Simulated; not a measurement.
**The perfect SiC wire along [111], 24 atoms a period, H-terminated**

What gap, if any, does the SiC wire along [111], 24 atoms a period, H-terminated have, and how does it change under strain?

Program: an electronic-structure code. Level of theory: DFT PBE, plane waves, PAW; relaxation of a wire's period, in the first sound run; inputs show where later runs differ. Results are calculated unless marked as measured.

Report form: the programs' logs are mostly left out.

## Step 1: Starting point

The cell holds 48 atoms: 12 Si, 12 C and 24 H. Cell: a = 13.846 Å, b = 14.606 Å, c = 7.586 Å, α = 90.0°, β = 90.0°, γ = 90.0°. Vacuum lies along a and b. The structure's axis is c.

## Step 2: Relaxation of atoms and period

Band widths follow the bond lengths, so the wire is relaxed first. The atoms and the third cell vector are free; the box across stays fixed as vacuum. A Fermi-Dirac smearing is set since the result may be a metal. The pressure printed is a third of the stress's trace over the whole box, vacuum included; only the stress along the axis is relaxed.

The input, input.yaml:

```yaml
crystal:
  lattice:
    - [13.846, 0.0, 0.0]
    - [0.0, 14.606, 0.0]
    - [0.0, 0.0, 7.5863825372]
  atoms:
    - { symbol: Si, position: [0.332243967, 0.511304981, 0.0] }
    - { symbol: Si, position: [0.444085933, 0.327668718, 0.0] }
    - { symbol: Si, position: [0.555927898, 0.511304981, 0.0] }
    - { symbol: C, position: [0.332243967, 0.511304981, 0.25] }
    - { symbol: C, position: [0.444085933, 0.327668718, 0.25] }
    - { symbol: C, position: [0.444085933, 0.694941245, 0.25] }
    - { symbol: C, position: [0.555927898, 0.511304981, 0.25] }
    - { symbol: H, position: [0.245558284, 0.681172992, 0.26874392] }
[... 36 atom lines left out ...]
    - { symbol: H, position: [0.621974133, 0.352733122, 0.965877649] }
    - { symbol: H, position: [0.667769863, 0.644812436, 0.965877649] }
    - { symbol: H, position: [0.733816098, 0.536369386, 0.965877649] }
    - { symbol: Si, position: [0.444085933, 0.694941245, 0.0] }
kpoints:
  mp_grid: { grid: [1, 1, 11] }
scf:
  occupations: { method: fermi_dirac, width: 0.05 }
hamiltonian:
  xc: pbe
relax:
  cell: { fix: [a, b, alpha, beta, gamma] }
  max_steps: 45
  f_tol: 0.03
```

Run with:

```
$ dft run input.yaml --threads 4 --pin off --max-ram 16384MiB --backend cpu --events-out ev --progress --plain --runs-dir out
```

Run time: 2.2 min. Hardware: 4 threads of Arm Neoverse V1, shared host; peak memory 3.3 GiB.

The steps of the relaxation:

| step | energy less that of the first step (eV) | largest force component (eV/Å) | pressure (GPa) | volume (Å³) |
| --- | --- | --- | --- | --- |
| 1 | 0.0000 | 0.6741 | 0.05 | 1534.23 |
| 2 | -0.3058 | 0.3824 | -0.05 | 1559.99 |
| 3 | -0.3445 | 0.0960 | -0.05 | 1556.98 |
| 4 | -0.3475 | 0.0245 | -0.01 | 1556.21 |
| 5* | -0.3600 | 0.0246 | 0.00 | 1556.21 |

Relaxation steps marked * repeat the geometry before them on a plane-wave basis chosen anew for their cell, so energy and pressure can jump there.

| cell as run | before | after | change |
| --- | --- | --- | --- |
| c (Å) | 7.586 | 7.695 | +1.4 % |

The atoms that moved most (Å, along periodic axes as changes of fractional coordinates times the final cell, across vacuum about the mean position):

| atom | dx | dy | dz | length |
| --- | --- | --- | --- | --- |
| H28 | 0.018 | 0.092 | -0.026 | 0.097 |
| H46 | 0.070 | -0.062 | -0.025 | 0.097 |
| H15 | -0.088 | -0.030 | -0.025 | 0.096 |
| H24 | -0.044 | -0.077 | 0.015 | 0.090 |
| H10 | 0.088 | 0.000 | 0.015 | 0.089 |
| H43 | -0.044 | 0.076 | 0.015 | 0.088 |
| H30 | 0.010 | -0.057 | -0.043 | 0.072 |
| H12 | 0.044 | 0.038 | -0.043 | 0.072 |

Numbers from this step:

```
cell length along the wire : 7.695 Å
```

The cell's length comes to 7.695 Å with spin left out.

## Step 3: Bands of the perfect wire

This step: DFT PBE, plane waves, PAW; bands of a perfect wire.

At the relaxed period the bands are computed along the axis; those that cross an energy going forward count the channels that a perfect wire would open there.

The input, input.yaml:

```yaml
crystal:
  lattice:
    - [13.846, 0.0, 0.0]
    - [0.0, 14.606, 0.0]
    - [0.0, 0.0, 7.6950727934]
  atoms:
    - { symbol: Si, position: [0.333622707, 0.511310373, 0.002888949] }
    - { symbol: Si, position: [0.443597457, 0.327553879, 0.001548639] }
    - { symbol: Si, position: [0.556465092, 0.511635413, 0.002256383] }
    - { symbol: C, position: [0.33515445, 0.513265113, 0.248208125] }
    - { symbol: C, position: [0.441982403, 0.329015016, 0.246158897] }
    - { symbol: C, position: [0.444393855, 0.692707022, 0.248858148] }
    - { symbol: C, position: [0.556604773, 0.510691471, 0.250429775] }
    - { symbol: H, position: [0.24382086, 0.682899123, 0.269981271] }
[... 36 atom lines left out ...]
    - { symbol: H, position: [0.618021029, 0.354077438, 0.960332349] }
    - { symbol: H, position: [0.672839229, 0.640589099, 0.962575604] }
    - { symbol: H, position: [0.732583688, 0.533844714, 0.958442998] }
    - { symbol: Si, position: [0.442584654, 0.694436487, 0.004408956] }
kpoints:
  mp_grid: { grid: [1, 1, 11] }
  band_path: { path: ["Γ", Z], npoints: 90 }
scf:
  occupations: { method: fermi_dirac, width: 0.05 }
hamiltonian:
  xc: pbe
output:
  dos: { e_range: [-5, 4] }
  write_potential: true
  write_density: true
  volumetric_format: npy
```

Wall time 9.6 min (4 threads); peak memory 9 GiB; 38 min of CPU time.

Numbers from this step:

| Property | Result |
| --- | --- |
| band gap | 4.057 eV |

Electronic bands along the path, in eV, zero at the Fermi level; v1 is the highest filled band, c1 the lowest empty one:

| point | v4 | v3 | v2 | v1 | c1 | c2 | c3 | c4 |
| --- | --- | --- | --- | --- | --- | --- | --- | --- |
| Γ | -2.67 | -2.44 | -2.44 | -2.02 | 2.04 | 2.14 | 2.15 | 2.90 |
| halfway | -2.66 | -2.46 | -2.45 | -2.31 | 2.23 | 2.32 | 2.47 | 2.97 |
| Z | -2.66 | -2.57 | -2.57 | -2.48 | 2.63 | 2.79 | 2.80 | 3.01 |

The gap is 4.06 eV, with spin left out.

The path shows a direct gap of 4.06 eV (valence top at Γ, conduction bottom at Γ).

## Step 4: Strain along the wire, period over the relaxed period 0.96, k-mesh 1×1×9

This step: DFT PBE, plane waves, PAW; relaxation at a fixed period.

The period is set to 0.96 times the relaxed one and the atoms relax within it: strain changes bond lengths and angles, which shifts the bands against each other. Against the first PBE run of this kind, the mesh along the wire has 9 points against 11.

The cell differs from the one that the last finished run ended in (c 7.695 → 7.387 Å).

Edit input.yaml of step 3 so:

```diff
@@ -4,3 +4,3 @@
     - [0.0, 14.606, 0.0]
-    - [0.0, 0.0, 7.6950727934]
+    - [0.0, 0.0, 7.3872698817]
   atoms:
@@ -55,3 +55,3 @@
 kpoints:
-  mp_grid: { grid: [1, 1, 11] }
+  mp_grid: { grid: [1, 1, 9] }
   band_path: { path: ["Γ", Z], npoints: 90 }
@@ -61,6 +61,6 @@
   xc: pbe
+relax:
+  max_steps: 40
+  f_tol: 0.02
 output:
-  dos: { e_range: [-5, 4] }
-  write_potential: true
-  write_density: true
-  volumetric_format: npy
+  stress: true
```

It took 10 min on 4 threads; peak memory 8.7 GiB.

The steps of the relaxation:

| step | energy less that of the first step (eV) | largest force component (eV/Å) |
| --- | --- | --- |
| 1 | 0.0000 | 0.9725 |
| 2 | -0.2888 | 0.5364 |
| 3 | -0.3660 | 0.1097 |
| 4 | -0.3693 | 0.0222 |
| 5 | -0.3697 | 0.0067 |

The atoms that moved most (Å):

| atom | dx | dy | dz | length |
| --- | --- | --- | --- | --- |
| H43 | -0.038 | 0.019 | -0.103 | 0.111 |
| H24 | 0.002 | -0.042 | -0.103 | 0.111 |
| H10 | 0.035 | 0.023 | -0.102 | 0.111 |
| H15 | -0.023 | -0.001 | 0.086 | 0.089 |
| H46 | 0.012 | -0.019 | 0.086 | 0.089 |
| H28 | 0.011 | 0.020 | 0.086 | 0.089 |
| H13 | -0.025 | 0.015 | 0.078 | 0.083 |
| H47 | -0.001 | -0.029 | 0.078 | 0.083 |

Numbers from this step:

```
band gap : 3.932 eV
```

The electronic bands at the labelled points (eV, zero at the Fermi level; v1 is the highest filled band, c1 the lowest empty one):

| point | v4 | v3 | v2 | v1 | c1 | c2 | c3 | c4 |
| --- | --- | --- | --- | --- | --- | --- | --- | --- |
| Γ | -2.69 | -2.52 | -2.52 | -1.96 | 1.98 | 2.05 | 2.06 | 2.81 |
| halfway | -2.66 | -2.55 | -2.52 | -2.19 | 2.17 | 2.25 | 2.35 | 2.91 |
| Z | -2.73 | -2.62 | -2.62 | -2.58 | 2.59 | 2.71 | 2.72 | 2.96 |

The gap is 3.93 eV, against 4.06 eV under PBE at the relaxed period.

## Step 5: At a strained period, period over the relaxed period 0.98, k-mesh 1×1×8

The period is set to 0.98 times the relaxed one and the atoms relax within it: strain changes bond lengths and angles, which shifts the bands against each other. Against the first PBE run of this kind, the mesh along the wire has 8 points against 11.

The cell differs from the one that the last finished run ended in (c 7.387 → 7.541 Å).

Edit input.yaml of step 4 so:

```diff
@@ -4,3 +4,3 @@
     - [0.0, 14.606, 0.0]
-    - [0.0, 0.0, 7.3872698817]
+    - [0.0, 0.0, 7.5411713376]
   atoms:
@@ -55,3 +55,3 @@
 kpoints:
-  mp_grid: { grid: [1, 1, 9] }
+  mp_grid: { grid: [1, 1, 8] }
   band_path: { path: ["Γ", Z], npoints: 90 }
```

Elapsed: 10 min, on 4 threads; peak memory 8.9 GiB.

Step by step:

| step | energy less that of the first step (eV) | largest force component (eV/Å) |
| --- | --- | --- |
| 1 | 0.0000 | 0.4317 |
| 2 | -0.0683 | 0.2448 |
| 3 | -0.0850 | 0.0503 |
| 4 | -0.0858 | 0.0107 |

The atoms that moved most (Å):

| atom | dx | dy | dz | length |
| --- | --- | --- | --- | --- |
| H43 | -0.021 | 0.009 | -0.055 | 0.059 |
| H24 | 0.002 | -0.023 | -0.055 | 0.059 |
| H10 | 0.018 | 0.013 | -0.055 | 0.059 |
| H15 | -0.013 | 0.001 | 0.047 | 0.049 |
| H46 | 0.006 | -0.011 | 0.047 | 0.048 |
| H28 | 0.007 | 0.011 | 0.047 | 0.048 |
| H13 | -0.014 | 0.009 | 0.041 | 0.045 |
| H29 | 0.015 | 0.008 | 0.041 | 0.045 |

The electronic bands at the labelled points (eV, zero at the Fermi level; v1 is the highest filled band, c1 the lowest empty one):

| point | v4 | v3 | v2 | v1 | c1 | c2 | c3 | c4 |
| --- | --- | --- | --- | --- | --- | --- | --- | --- |
| Γ | -2.68 | -2.49 | -2.49 | -1.99 | 2.02 | 2.10 | 2.11 | 2.85 |
| halfway | -2.66 | -2.50 | -2.50 | -2.26 | 2.20 | 2.30 | 2.42 | 2.94 |
| Z | -2.70 | -2.60 | -2.60 | -2.54 | 2.61 | 2.76 | 2.76 | 2.99 |

The gap is 4.01 eV, against 4.06 eV under PBE at the relaxed period.

## Step 6: Strain along the wire, period over the relaxed period 1.02, k-mesh 1×1×8

The period is set to 1.02 times the relaxed one and the atoms relax within it: strain changes bond lengths and angles, which shifts the bands against each other. Against the first PBE run of this kind, the mesh along the wire has 8 points against 11.

The cell differs from the one that the last finished run ended in (c 7.541 → 7.849 Å).

Edit input.yaml of step 5 so:

```diff
@@ -4,3 +4,3 @@
     - [0.0, 14.606, 0.0]
-    - [0.0, 0.0, 7.5411713376]
+    - [0.0, 0.0, 7.8489742493]
   atoms:
```

The job ended after 9.8 min (4 threads; peak memory 9.3 GiB).

Step by step:

| step | energy less that of the first step (eV) | largest force component (eV/Å) |
| --- | --- | --- |
| 1 | 0.0000 | 0.3107 |
| 2 | -0.0605 | 0.1908 |
| 3 | -0.0723 | 0.0418 |
| 4 | -0.0729 | 0.0115 |

The atoms that moved most (Å):

| atom | dx | dy | dz | length |
| --- | --- | --- | --- | --- |
| H41 | -0.004 | -0.005 | 0.055 | 0.055 |
| H25 | 0.006 | 0.000 | 0.055 | 0.055 |
| H11 | -0.003 | 0.006 | 0.055 | 0.055 |
| H13 | 0.002 | 0.000 | -0.049 | 0.049 |
| H47 | -0.001 | 0.002 | -0.049 | 0.049 |
| H29 | -0.001 | -0.002 | -0.049 | 0.049 |
| H10 | 0.010 | 0.000 | 0.045 | 0.046 |
| H24 | -0.005 | -0.009 | 0.045 | 0.046 |

Electronic bands along the path, in eV, zero at the Fermi level; v1 is the highest filled band, c1 the lowest empty one:

| point | v4 | v3 | v2 | v1 | c1 | c2 | c3 | c4 |
| --- | --- | --- | --- | --- | --- | --- | --- | --- |
| Γ | -2.66 | -2.39 | -2.39 | -2.04 | 2.06 | 2.17 | 2.17 | 2.95 |
| halfway | -2.65 | -2.42 | -2.39 | -2.35 | 2.24 | 2.34 | 2.51 | 2.99 |
| Z | -2.62 | -2.53 | -2.53 | -2.42 | 2.64 | 2.81 | 2.82 | 3.02 |

The gap is 4.10 eV, against 4.06 eV under PBE at the relaxed period.

## Step 7: At a strained period, period over the relaxed period 1.04, k-mesh 1×1×8

The period is set to 1.04 times the relaxed one and the atoms relax within it: strain changes bond lengths and angles, which shifts the bands against each other. Against the first PBE run of this kind, the mesh along the wire has 8 points against 11.

The cell differs from the one that the last finished run ended in (c 7.849 → 8.003 Å).

Edit input.yaml of step 6 so:

```diff
@@ -4,3 +4,3 @@
     - [0.0, 14.606, 0.0]
-    - [0.0, 0.0, 7.8489742493]
+    - [0.0, 0.0, 8.0028757052]
   atoms:
```

Elapsed: 10 min, on 4 threads; peak memory 9.4 GiB.

Relaxation path:

| step | energy less that of the first step (eV) | largest force component (eV/Å) |
| --- | --- | --- |
| 1 | 0.0000 | 0.5441 |
| 2 | -0.2271 | 0.3452 |
| 3 | -0.2672 | 0.0706 |
| 4 | -0.2695 | 0.0216 |
| 5 | -0.2697 | 0.0051 |

The atoms that moved most (Å):

| atom | dx | dy | dz | length |
| --- | --- | --- | --- | --- |
| H41 | 0.003 | 0.000 | 0.107 | 0.107 |
| H25 | -0.001 | 0.003 | 0.106 | 0.107 |
| H11 | -0.002 | -0.003 | 0.106 | 0.106 |
| H10 | 0.008 | -0.008 | 0.096 | 0.096 |
| H24 | -0.011 | -0.003 | 0.096 | 0.096 |
| H43 | 0.003 | 0.011 | 0.096 | 0.096 |
| H13 | 0.013 | -0.006 | -0.095 | 0.096 |
| H47 | -0.001 | 0.014 | -0.095 | 0.096 |

The electronic bands at the labelled points (eV, zero at the Fermi level; v1 is the highest filled band, c1 the lowest empty one):

| point | v4 | v3 | v2 | v1 | c1 | c2 | c3 | c4 |
| --- | --- | --- | --- | --- | --- | --- | --- | --- |
| Γ | -2.64 | -2.33 | -2.32 | -2.05 | 2.07 | 2.18 | 2.19 | 2.99 |
| halfway | -2.63 | -2.38 | -2.37 | -2.33 | 2.25 | 2.34 | 2.54 | 3.01 |
| Z | -2.57 | -2.48 | -2.48 | -2.35 | 2.63 | 2.82 | 2.83 | 3.03 |

The gap is 4.12 eV, against 4.06 eV under PBE at the relaxed period.

## Step 8: At a strained period, period over the relaxed period 1.06, k-mesh 1×1×8

The period is set to 1.06 times the relaxed one and the atoms relax within it: strain changes bond lengths and angles, which shifts the bands against each other. Against the first PBE run of this kind, the mesh along the wire has 8 points against 11.

The cell differs from the one that the last finished run ended in (c 8.003 → 8.157 Å).

Edit input.yaml of step 7 so:

```diff
@@ -4,3 +4,3 @@
     - [0.0, 14.606, 0.0]
-    - [0.0, 0.0, 8.0028757052]
+    - [0.0, 0.0, 8.156777161]
   atoms:
```

The job ended after 10 min (4 threads; peak memory 9.6 GiB).

Electronic bands along the path, in eV, zero at the Fermi level; v1 is the highest filled band, c1 the lowest empty one:

| point | v4 | v3 | v2 | v1 | c1 | c2 | c3 | c4 |
| --- | --- | --- | --- | --- | --- | --- | --- | --- |
| Γ | -2.61 | -2.28 | -2.28 | -2.04 | 2.07 | 2.18 | 2.18 | 3.03 |
| halfway | -2.61 | -2.40 | -2.32 | -2.28 | 2.24 | 2.33 | 2.54 | 3.01 |
| Z | -2.53 | -2.44 | -2.44 | -2.30 | 2.62 | 2.81 | 2.82 | 3.00 |

The gap is 4.11 eV, against 4.06 eV under PBE at the relaxed period.

## Step 9: The series together

Times are for 4 threads of Arm Neoverse V1, shared host. The runs compared:

| no. | period over the relaxed period | k-mesh | free energy less the lowest (eV) | pressure (GPa) | band gap (eV) | time | memory (GiB) |
| --- | --- | --- | --- | --- | --- | --- | --- |
| 1 | 0.96 | 1×1×9 | 0.3517 | 0.7807 | 3.932 | 10 min | 8.7 |
| 2 | 0.98 | 1×1×8 | 0.01521 | 0.3696 | 4.011 | 10 min | 8.9 |
| 3 | 1.02 | 1×1×8 | 0 | -0.3256 | 4.096 | 9.8 min | 9.3 |
| 4 | 1.04 | 1×1×8 | 0.2839 | -0.6383 | 4.116 | 10 min | 9.4 |
| 5 | 1.06 | 1×1×8 | 0.7378 | -0.9096 | 4.109 | 10 min | 9.6 |

## Step 10: Summary of results

```yaml
cell_length_pbe: 7.695 Å
gap_pbe: 4.06 eV
gap_period_scaled_by_0p96: 3.93 eV
gap_period_scaled_by_0p98: 4.01 eV
gap_period_scaled_by_1p02: 4.10 eV
gap_period_scaled_by_1p04: 4.12 eV
gap_period_scaled_by_1p06: 4.11 eV
```

Under PBE the cell's length is 7.70 Å, and a gap of 4.06 eV makes it a semiconductor. Strain matters: under PBE the gap goes from 4.06 eV to 3.93 eV at 0.96 times the period, 4.01 eV at 0.98 times the period, 4.10 eV at 1.02 times the period, 4.12 eV at 1.04 times the period and 4.11 eV at 1.06 times the period. Plain hydrogen on a compound's surface is a simple closure: it may leave surface states, and facets that end in unlike atoms put a field across the wire, both of which shrink the gap.

[Logs are printed without paths, hosts, clocks, repeated set-up lines and the standing remarks that a program may print on its own settings, such as how far it seeks lower states.]

[Hosts, paths, dates, database ids (printed as entryN), source tags and the programs' standing remarks are cut or masked in the printed files.]
